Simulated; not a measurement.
## I(V) of Au(110) / 4.25 Å vacuum / Au(110)

How far does the current of Au(110) / 4.25 Å vacuum / Au(110) stay linear?

Program: an electronic-structure code. Level of theory: plane-wave DFT, PBE, PAW files; density and current solved under bias between two reservoirs (Landauer), atoms on ideal sites. Results are calculated unless marked as measured.

## 1. Starting point

The cell holds 34 atoms: 34 Au. Cell: a = 2.884 Å, b = 4.078 Å, c = 64.390 Å, α = 90.0°, β = 90.0°, γ = 90.0°. It derives from Au. Regions: left lead, 17 atoms (17 Au); right lead, 17 atoms (17 Au). Vacuum lies along c.

## 2. Under bias

The density is solved on a 7×5 mesh with one point along the slab's normal, since vacuum closes the cell; the transmission takes a finer 14×10 mesh, because tunnelling weighs small parts of the zone. The current is taken at 300 K, and the energy step of 0.036 eV resolves that Fermi function; the density is filled with the wider smearing of 0.1 eV, which the coarser mesh needs. The outer part of each lead acts as a reservoir.

input.yaml reads:

```yaml
crystal:
  lattice:
    - [2.8837582304, 0.0, 0.0]
    - [0.0, 4.07825, 0.0]
    - [0.0, 0.0, 64.390131686]
  atoms:
    - { symbol: Au, position: [0.0, 0.0, 0.1087123107] }
    - { symbol: Au, position: [0.5, 0.5, 0.1311051693] }
    - { symbol: Au, position: [0.0, 0.0, 0.1534980279] }
    - { symbol: Au, position: [0.5, 0.5, 0.1758908865] }
    - { symbol: Au, position: [0.0, 0.0, 0.1982837451] }
    - { symbol: Au, position: [0.5, 0.5, 0.2206766038] }
    - { symbol: Au, position: [0.0, 0.0, 0.2430694624] }
    - { symbol: Au, position: [0.5, 0.5, 0.265462321] }
    - { symbol: Au, position: [0.0, 0.0, 0.2878551796] }
    - { symbol: Au, position: [0.5, 0.5, 0.3102480382] }
    - { symbol: Au, position: [0.0, 0.0, 0.3326408968] }
    - { symbol: Au, position: [0.5, 0.5, 0.3550337555] }
    - { symbol: Au, position: [0.0, 0.0, 0.3774266141] }
    - { symbol: Au, position: [0.5, 0.5, 0.3998194727] }
    - { symbol: Au, position: [0.0, 0.0, 0.4222123313] }
    - { symbol: Au, position: [0.5, 0.5, 0.4446051899] }
    - { symbol: Au, position: [0.0, 0.0, 0.4669980485] }
    - { symbol: Au, position: [0.0, 0.0, 0.5330019515] }
    - { symbol: Au, position: [0.5, 0.5, 0.5553948101] }
    - { symbol: Au, position: [0.0, 0.0, 0.5777876687] }
    - { symbol: Au, position: [0.5, 0.5, 0.6001805273] }
    - { symbol: Au, position: [0.0, 0.0, 0.6225733859] }
    - { symbol: Au, position: [0.5, 0.5, 0.6449662445] }
    - { symbol: Au, position: [0.0, 0.0, 0.6673591032] }
    - { symbol: Au, position: [0.5, 0.5, 0.6897519618] }
    - { symbol: Au, position: [0.0, 0.0, 0.7121448204] }
    - { symbol: Au, position: [0.5, 0.5, 0.734537679] }
    - { symbol: Au, position: [0.0, 0.0, 0.7569305376] }
    - { symbol: Au, position: [0.5, 0.5, 0.7793233962] }
    - { symbol: Au, position: [0.0, 0.0, 0.8017162549] }
    - { symbol: Au, position: [0.5, 0.5, 0.8241091135] }
    - { symbol: Au, position: [0.0, 0.0, 0.8465019721] }
    - { symbol: Au, position: [0.5, 0.5, 0.8688948307] }
    - { symbol: Au, position: [0.0, 0.0, 0.8912876893] }
kpoints:
  mp_grid: { grid: [7, 5, 1] }
hamiltonian:
  xc: pbe
scf:
  occupations: { method: fermi_dirac, width: 0.1 }
  max_iter: 80
output:
  current_voltage:
    leads: [[7, 9], [24, 26]]
    bias: [0.3, 0.6, 1.0, 1.5, 2.0]
    kmesh: [14, 10]
    de: 0.036
    electrode_ends: [16, 17]
  write_potential: true
  write_density: true
  volumetric_format: npy
  elf: true
```

Started as:

```console
$ dft run input.yaml --threads 4 --pin off --max-ram 15360MiB --backend cpu --events-out ev --progress --plain --runs-dir out
```

Numbers of over 12 decimals in the logs are rounded to 6 here.

The program printed:

```text
Engine: dft, aarch64-unknown-linux-gnu
Pseudopotentials: kind: paw
Pseudopotential: Au, paw, valence charge 19, recommended cutoff 420 eV (normal), Au.paw
Functional definition: PBE
  parameter kappa = 0.804
  parameter beta = 0.066725
  exchange = pbe_x(kappa = kappa, mu = beta*pi^2/3)
  correlation = pbe_c(beta = beta)
Crystal: 34 atoms, lattice volume = 757.272 Å³
Basis set: ecut = 420 eV, 14799 PW (Γ)
Bands: 388, of which v1, the nominal top of the filled ones, is band 323 counted from 1 (322 counted from 0)
Symmetry: 8 space group operations
Space group: Pmmm (ITA 47), of the structure as read, at distance tolerance 9.1e-5 Å
k-points: 12 of 35
Non-local potential: Au, projectors of the file, l = 0: 3, l = 1: 2, l = 2: 2, l = 3: 1
PAW form: soft (Blöchl's): semilocal exchange-correlation on the pseudo side does not see the compensation charge
PAW one-centre angular grid: Au, 590 points (default); XC on 64 Gauss nodes
Initial density: superposition of atomic densities (neutral atoms: chi_scale 0, normalization atom), corrected by the library's trained network
Initial wavefunctions: pseudopotential atomic-orbital guess
Functional: x = pbe(κ = 0.804, μ = 0.219515), c = pbe(β = 0.066725)
SCF iter   1: F=—  HF=-447074.184044 eV  |F-HF|=—  |Δ(HF+E_count)|=         —  Δρ=4.05e-3  dr2=8.92e0  ethr=1.77e-3  ⟨swp⟩=6.0  Hψ=17235  notcnv=0  defer=327
preconditioner: auto → LDOS  [metal: Δε(μ)=0.005 eV  Ē_g=9.959 eV  σ=0.100 eV  W_gap=0.01  n_scr=206 (ndim 8)  ℏωp=26.1 eV  f_vac=0.215  D(μ)=8.42/eV (n_scr^D=28)  β→1.0]
SCF iter   2: F=—  HF=-447074.028378 eV  |F-HF|=—  |Δ(HF+E_count)|=   1.56e-1  Δρ=1.66e-3  dr2=2.44e-1  ethr=1.38e-3  ⟨swp⟩=1.3  Hψ=5373  notcnv=0  defer=452
SCF iter   3: F=—  HF=-447074.019216 eV  |F-HF|=—  |Δ(HF+E_count)|=   9.16e-3  Δρ=4.99e-4  dr2=7.96e-3  ethr=3.78e-5  ⟨swp⟩=2.1  Hψ=5184  notcnv=0  defer=477
SCF iter   4: F=—  HF=-447074.018640 eV  |F-HF|=—  |Δ(HF+E_count)|=   5.77e-4  Δρ=1.46e-4  dr2=3.11e-4  ethr=1.23e-6  ⟨swp⟩=2.6  Hψ=6593  notcnv=0  defer=477
SCF iter   5: F=—  HF=-447074.018650 eV  |F-HF|=—  |Δ(HF+E_count)|=   1.03e-5  Δρ=4.38e-5  dr2=2.85e-5  ethr=4.81e-8  ⟨swp⟩=2.9  Hψ=8190  notcnv=0  defer=477
SCF iter   6: F=—  HF=-447074.019743 eV  |F-HF|=—  |Δ(HF+E_count)|=   1.09e-3  Δρ=1.27e-5  dr2=1.72e-6  ethr=4.41e-9  ⟨swp⟩=2.2  Hψ=6867  notcnv=0  defer=471
SCF iter   7: F=—  HF=-447074.019744 eV  |F-HF|=—  |Δ(HF+E_count)|=   5.13e-7  Δρ=4.25e-6  dr2=1.99e-7  ethr=2.67e-10  ⟨swp⟩=2.8  Hψ=7373  notcnv=0  defer=471
SCF iter   8: F=-447074.019744 eV  HF=-447074.019744 eV  |F-HF|=2.10e-9  |Δ(HF+E_count)|=   4.39e-8  Δρ=1.26e-6  dr2=2.25e-8  ethr=1.55e-11  ⟨swp⟩=14.2  Hψ=22470  notcnv=0
SCF 1 converged in 8 iterations: F = -447074.019744 eV  dr2 = 2.25e-8
  greatest PAW one-centre occupation: 1.000 electrons in one spin orbital (limit 2), on the Au atom at site 32 (counted from 0), in its partial waves of l = 0
bias +0 V, iteration  1: dr2 1.68e-1 eV, mean Fermi level 14.6044 eV
bias +0 V, iteration  2: dr2 1.22e-2 eV, mean Fermi level 14.6028 eV
bias +0 V, iteration  3: dr2 4.79e-4 eV, mean Fermi level 14.6051 eV
bias +0 V, iteration  4: dr2 9.86e-6 eV, mean Fermi level 14.6051 eV
bias +0 V, iteration  5: dr2 1.37e-6 eV, mean Fermi level 14.6052 eV
bias +0 V, iteration  6: dr2 8.68e-8 eV, mean Fermi level 14.6053 eV
bias +0.3 V, iteration  1: dr2 1.85e1 eV, mean Fermi level 14.6056 eV
bias +0.3 V, iteration  2: dr2 1.82e0 eV, mean Fermi level 14.6035 eV
bias +0.3 V, iteration  3: dr2 9.10e-2 eV, mean Fermi level 14.6059 eV
bias +0.3 V, iteration  4: dr2 1.20e-3 eV, mean Fermi level 14.6055 eV
bias +0.3 V, iteration  5: dr2 1.32e-5 eV, mean Fermi level 14.6055 eV
bias +0.3 V, iteration  6: dr2 4.27e-6 eV, mean Fermi level 14.6056 eV
bias +0.3 V, iteration  7: dr2 6.16e-7 eV, mean Fermi level 14.6056 eV
bias +0.3 V, iteration  8: dr2 2.51e-8 eV, mean Fermi level 14.6056 eV
bias +0.6 V, iteration  1: dr2 4.28e-3 eV, mean Fermi level 14.6057 eV
bias +0.6 V, iteration  2: dr2 5.74e-4 eV, mean Fermi level 14.6051 eV
bias +0.6 V, iteration  3: dr2 6.61e-5 eV, mean Fermi level 14.6052 eV
bias +0.6 V, iteration  4: dr2 1.95e-6 eV, mean Fermi level 14.6051 eV
bias +0.6 V, iteration  5: dr2 6.41e-7 eV, mean Fermi level 14.6051 eV
bias +0.6 V, iteration  6: dr2 8.54e-9 eV, mean Fermi level 14.6051 eV
bias +1 V, iteration  1: dr2 4.87e-3 eV, mean Fermi level 14.6036 eV
bias +1 V, iteration  2: dr2 9.15e-4 eV, mean Fermi level 14.6026 eV
bias +1 V, iteration  3: dr2 5.66e-5 eV, mean Fermi level 14.6025 eV
bias +1 V, iteration  4: dr2 1.31e-5 eV, mean Fermi level 14.6026 eV
bias +1 V, iteration  5: dr2 3.90e-7 eV, mean Fermi level 14.6024 eV
bias +1 V, iteration  6: dr2 9.00e-8 eV, mean Fermi level 14.6024 eV
bias +1.5 V, iteration  1: dr2 1.64e-2 eV, mean Fermi level 14.6000 eV
bias +1.5 V, iteration  2: dr2 6.51e-4 eV, mean Fermi level 14.5984 eV
bias +1.5 V, iteration  3: dr2 1.14e-4 eV, mean Fermi level 14.5985 eV
bias +1.5 V, iteration  4: dr2 9.10e-6 eV, mean Fermi level 14.5983 eV
bias +1.5 V, iteration  5: dr2 3.72e-7 eV, mean Fermi level 14.5982 eV
bias +1.5 V, iteration  6: dr2 3.25e-8 eV, mean Fermi level 14.5982 eV
bias +2 V, iteration  1: dr2 1.54e-2 eV, mean Fermi level 14.5955 eV
bias +2 V, iteration  2: dr2 1.63e-3 eV, mean Fermi level 14.5931 eV
bias +2 V, iteration  3: dr2 2.71e-4 eV, mean Fermi level 14.5932 eV
bias +2 V, iteration  4: dr2 7.24e-5 eV, mean Fermi level 14.5928 eV
bias +2 V, iteration  5: dr2 7.00e-6 eV, mean Fermi level 14.5927 eV
bias +2 V, iteration  6: dr2 2.80e-7 eV, mean Fermi level 14.5927 eV
bias +2 V, iteration  7: dr2 4.06e-8 eV, mean Fermi level 14.5927 eV
transmission: 156 of 1536 steps passed
transmission: 308 of 1536 steps passed
[...]
transmission: 1728 of 1728 steps passed
WARN: The output density's exchange-correlation potential varies sharply where the density is thin. Do not read a vacuum level from v_tot or v_xc, or from such a field of the output density. On a cell that repeats whose density bears no net charge and no dipole along the vacuum's axis use v_es (v_loc + v_h of the components); under efield.dipole_correction with no amplitude use v_es + v_field, which holds any externa [...]
SCF converged after 8 iterations
Free energy (F): -447074.019744 eV
Harris-Foulkes:  -447074.019744 eV  (|F-HF|=2.10e-9)
Internal energy: -447073.742498 eV  (E = F + TS)
E sigma→0 (E₀):  -447073.881121 eV
Entropy (-TS):   -0.277245 eV (-8.154 meV/atom)
Fermi energy:    14.587959 eV
--- Per-component energies (eV) ---
  E_band       = -10870.805950
  E_kinetic    = 20574.528499
  E_local      = -1143463.598265  (includes V_loc(G=0)·N_el)
  E_nonlocal   = 2526.890542
  E_hartree    = 565573.726001
  E_xc         = -7753.355758
  E_vxc        = -9359.170180  (∫ρ·V_xc dr)
  E_paw        = -330031.381018  (= ΣΔE_a)
  E_vpaw       = -12296.930654  (= ΣTr[D̂ρ^β])
  E_aug_tail   = 0.050429  (compensation charges beyond the density's cutoff)
  E_ewald      = 445499.397072
  E_smearing   = -0.277245  (= −TS)
  E_closure    = -0.000000  (closes the sum)
  Σ components = -447074.019744   (vs F -447074.019744, Δ=0.00e0)
--- Band table (eV; the first three rows and the last of 12) ---
  k-point 0: bands = [... 319 lower, 13.0082, 13.1395, 13.3093, 13.7845, 13.9732, 14.5287, 14.7313, 15.3938, ... 61 higher]
  k-point 1: bands = [... 319 lower, 12.8919, 13.0653, 13.2173, 13.6633, 13.6897, 13.7978, 13.9716, 14.3509, ... 61 higher]
  k-point 2: bands = [... 319 lower, 12.7569, 12.8133, 12.8417, 12.8445, 12.8446, 12.8469, 12.8479, 12.8917, ... 61 higher]
  k-point 11: bands = [... 319 lower, 15.5243, 15.9573, 15.9772, 16.0801, 16.1237, 16.6181, 16.6457, 16.6724, ... 61 higher]
--- Current–voltage curve ---
  leads      : [7, 9] from 7.00 to 30.07 and [24, 26] from 34.32 to 57.39 Å, reservoirs outside 21.68 and 42.71
  electrodes : end at 30.07 and 34.32 Å
  density    : 410 bands, filled at a thermal energy of 1.000e-1 eV; current at 300 K
  bias (V)   current (A)   every other point   every other energy   edges, levels   drop (V)   electrons moved   misfit (meV)   iterations
        +0      0.0000e0            0.0000e0             0.0000e0        0.0000e0     +0.000            0.00e0           91.1   6
      +0.3     4.1567e-6           4.0567e-6            4.1566e-6      5.7370e-10     +0.264           7.25e-3           93.3   8
      +0.6     8.2767e-6           8.1426e-6            8.2749e-6       1.8067e-9     +0.532           1.50e-2           94.7   6
        +1     1.3575e-5           1.3322e-5            1.3580e-5       3.3476e-9     +0.892           2.49e-2           97.9   6
      +1.5     1.9551e-5           1.8769e-5            1.9551e-5       2.0957e-9     +1.343           3.55e-2          102.6   6
        +2     2.4329e-5           2.3624e-5            2.4335e-5       1.9564e-7     +1.793           4.48e-2          107.5   7
  At 0 V the conductance is 1.4067e-5 S, 1.1961e14 S/m².
```

Run time: 37 min. Hardware: 4 threads of Arm Neoverse V2, shared host; peak memory 9.2 GiB; 2.3 h of CPU time.

In the SCF lines HF is the Harris–Foulkes energy and dr2 the Hartree energy of the density residual, in eV; the loop may stop once dr2 is under the threshold and the program's other checks hold. Hψ counts applications of the Hamiltonian.

Numbers from this step:

| Item | Value |
| --- | --- |
| free energy | -447074.0197 eV |
| energy at zero smearing | -447073.8811 eV |
| Fermi energy | 14.59 eV |
| conductance at 0 V | 1.20e14 S/m² |
| conductance at 0 V per cell | 0.1815 G₀ |
| current at 0.3 V | 4.16e-6 A |
| voltage drop at 0.3 V | 0.2639 V |
| current at 0.6 V | 8.28e-6 A |
| voltage drop at 0.6 V | 0.5325 V |
| current at 1 V | 1.36e-5 A |
| voltage drop at 1 V | 0.8920 V |
| current at 1.5 V | 1.96e-5 A |
| voltage drop at 1.5 V | 1.343 V |
| current at 2 V | 2.43e-5 A |
| voltage drop at 2 V | 1.793 V |
| cell area | 11.76 Å² |

Cell area 11.761 Å². The current through one cell, I by bias:

```
bias (V)  current through one cell, I (μA)
   0.000                                 0
   0.300                              4.16
   0.600                              8.28
   1.000                              13.6
   1.500                              19.6
   2.000                              24.3
```

Curves for up to five of the biases; the window between the two Fermi levels is ±V/2. Table of transmission per spin, zone mean by energy, zero at the mean Fermi level; read off at these points:

```
energy (eV)    0 V  0.3 V  0.6 V  1.5 V    2 V
      -1.26      -      -      -      -  0.163
      -1.12      -      -      -      -  0.181
      -1.01      -      -      -  0.119  0.131
      -0.90      -      -      -  0.119  0.113
      -0.76      -      -      -  0.129  0.116
      -0.61      -      -      -  0.136  0.127
      -0.50      -      -  0.152  0.142  0.134
      -0.40      -  0.159  0.157  0.147  0.137
      -0.25  0.163  0.164  0.166  0.158  0.146
      -0.22  0.172  0.179  0.170  0.153  0.149
      -0.11  0.176  0.172  0.176  0.163  0.155
      -0.04  0.188  0.171  0.184  0.167  0.159
       0.00  0.173  0.177  0.172  0.169  0.161
       0.07  0.190  0.189  0.188  0.174  0.156
       0.11  0.183  0.215  0.189  0.176  0.165
       0.22  0.194  0.197  0.191  0.183  0.173
       0.25  0.188  0.193  0.175  0.187  0.175
       0.40      -  0.200  0.200  0.182  0.182
       0.50      -      -  0.217  0.197  0.178
       0.61      -      -      -  0.204  0.179
       0.76      -      -      -  0.210  0.181
       0.90      -      -      -  0.209  0.188
       1.01      -      -      -  0.197  0.195
       1.12      -      -      -      -  0.202
       1.26      -      -      -      -  0.201
```

Table of open channels of the leads at 0 V, zone mean by energy, zero at the Fermi level:

```
energy (eV)  channels left  channels right
     -0.288           1.29            1.29
     -0.252           1.36            1.36
     -0.216           1.36            1.36
     -0.180           1.38            1.38
     -0.144           1.39            1.39
     -0.108           1.42            1.42
     -0.072           1.42            1.42
     -0.036           1.42            1.42
      0.000           1.45            1.45
      0.036           1.42            1.42
      0.072           1.42            1.42
      0.108           1.42            1.42
      0.144           1.42            1.42
      0.180           1.44            1.44
      0.216           1.42            1.42
      0.252           1.44            1.44
      0.288           1.44            1.44
```

Hartree potential energy less that at 0 V, planar mean against z:

```
z (Å)  0.3 V (eV)  0.6 V (eV)  1 V (eV)  1.5 V (eV)  2 V (eV)
  0.0    -0.00337    -0.00597   -0.0097     -0.0145   -0.0152
  2.5      0.0622       0.126     0.209       0.313     0.421
  5.0       0.126       0.254     0.423       0.631     0.845
  7.5       0.147       0.294     0.489       0.731     0.973
 10.0       0.146       0.292     0.486       0.725     0.966
 12.5       0.143       0.286     0.476       0.712     0.949
 15.0       0.138       0.278     0.462       0.691     0.922
 17.5       0.136       0.272     0.454       0.679     0.905
 20.0       0.135       0.271     0.451       0.676     0.900
 22.5       0.133       0.268     0.447       0.670     0.890
 25.0       0.131       0.266     0.446       0.667     0.882
 27.5       0.130       0.265     0.443       0.661     0.871
 30.0       0.127       0.262     0.438       0.651     0.859
 32.5     -0.0329     -0.0636   -0.0888     -0.0757   -0.0443
 35.0      -0.118      -0.244    -0.402      -0.589    -0.773
 37.5      -0.126      -0.258    -0.429      -0.638    -0.846
 40.0      -0.131      -0.266    -0.446      -0.672    -0.899
 42.5      -0.131      -0.265    -0.445      -0.674    -0.905
 45.0      -0.133      -0.268    -0.451      -0.682    -0.917
 47.5      -0.137      -0.276    -0.464      -0.703    -0.945
 50.0      -0.141      -0.284    -0.477      -0.721    -0.968
 52.5      -0.145      -0.291    -0.487      -0.735    -0.985
 55.0      -0.146      -0.293    -0.492      -0.741    -0.994
 57.5      -0.147      -0.295    -0.494      -0.746     -1.00
 60.0      -0.117      -0.235    -0.389      -0.584    -0.776
 62.5     -0.0531      -0.106    -0.175      -0.262    -0.345
```

ELF in the ca plane at fractional y = 0.000, with atoms of Au within 0.2 Å of it. It is the smooth field of the valence electrons, not physical close to the nuclei.

Values, 5 rows by 16 columns, each cell a mean:
```
0.43 0.28 0.60 0.38 0.32 0.61 0.34 0.36 0.60 0.29 0.41 0.59 0.30 0.08 0.01 0.00
0.25 0.18 0.34 0.23 0.20 0.35 0.20 0.22 0.35 0.18 0.24 0.34 0.21 0.05 0.01 0.00
0.18 0.14 0.22 0.16 0.15 0.22 0.15 0.16 0.22 0.13 0.17 0.24 0.17 0.04 0.00 0.00
0.32 0.21 0.44 0.28 0.24 0.45 0.25 0.27 0.45 0.22 0.30 0.44 0.24 0.06 0.01 0.00
0.46 0.30 0.65 0.41 0.34 0.66 0.36 0.39 0.65 0.31 0.44 0.64 0.32 0.08 0.01 0.00
```
Columns run along c (16.0 Å, from fractional 0.72 to 0.97 of the cell), rows up along a (2.9 Å). Atoms in or near the plane, at fractional coordinates: Au at (0.76, 0.00), Au at (0.80, 0.00), Au at (0.85, 0.00), Au at (0.89, 0.00).

Valence density in the ca plane at fractional y = 0.000, with atoms of Au within 0.2 Å of it. It is the smooth field of the valence electrons, not physical close to the nuclei.

Values in e/Å³, 5 rows by 16 columns, each cell a mean:
```
 3  1  8  2  1  8  1  2  8  1  2  7  0  0  0  0
 0  0  1  0  0  1  0  0  1  0  0  1  0  0  0  0
 0  0  0  0  0  0  0  0  0  0  0  0  0  0  0  0
 1  0  3  1  0  3  1  1  3  0  1  2  0  0  0  0
 4  1 10  3  1 10  2  2 10  1  3 10  1  0  0  0
```
Columns run along c (16.0 Å, from fractional 0.72 to 0.97 of the cell), rows up along a (2.9 Å). Atoms in or near the plane, at fractional coordinates: Au at (0.76, 0.00), Au at (0.80, 0.00), Au at (0.85, 0.00), Au at (0.89, 0.00).

Electrostatic potential energy in the ca plane at fractional y = 0.000, with atoms of Au within 0.2 Å of it. With pseudopotentials it is smooth inside the atoms' cores, unlike the true potential.

Values in eV, 5 rows by 16 columns, each cell a mean:
```
-11   7 -33  -6   3 -33   0  -3 -33   5  -8 -31  10  19  20  20
 10  15   0  12  14   0  14  13   0  15  12   2  17  19  20  20
 16  17  14  16  17  13  17  17  14  17  16  14  18  19  20  20
  3  13 -13   7  11 -14  10   9 -14  12   6 -12  15  19  20  20
-15   4 -35  -9  -1 -35  -4  -6 -35   2 -11 -33   8  19  20  20
```
Columns run along c (16.0 Å, from fractional 0.72 to 0.97 of the cell; values clipped at the 3rd and 97th percentile), rows up along a (2.9 Å). Atoms in or near the plane, at fractional coordinates: Au at (0.76, 0.00), Au at (0.80, 0.00), Au at (0.85, 0.00), Au at (0.89, 0.00).

The biased cycles converged, and the potential of a lead differs from one period to the next by at most 108 meV, more than the few hundredths of an eV wanted.

By hand: at 2 V the transmission averages 0.157 per spin between −V/2 and V/2, so I ≈ G0 T V = 7.748×10⁻⁵ S × 0.157 × 2 V = 2.4e-5 A, against 2.4e-5 A from the program's sum.

## 3. Slope of the curve

This step: plane-wave DFT, PBE, PAW files; density and current solved under bias between two reservoirs (Landauer), differences of the sweep.

Table of dI/dV by differences by bias:

```
bias (V)  dI/dV by differences (G0 a cell)
   0.150                             0.179
   0.450                             0.177
   0.800                             0.171
   1.250                             0.154
   1.750                             0.123
```

(Part 1 of 2 ends here.)

[Logs are printed without paths, hosts, clocks, repeated set-up lines and the standing remarks that a program may print on its own settings, such as how far it seeks lower states.]

[Hosts, paths, dates, database ids (printed as entryN), source tags and the programs' standing remarks are cut or masked in the printed files.]
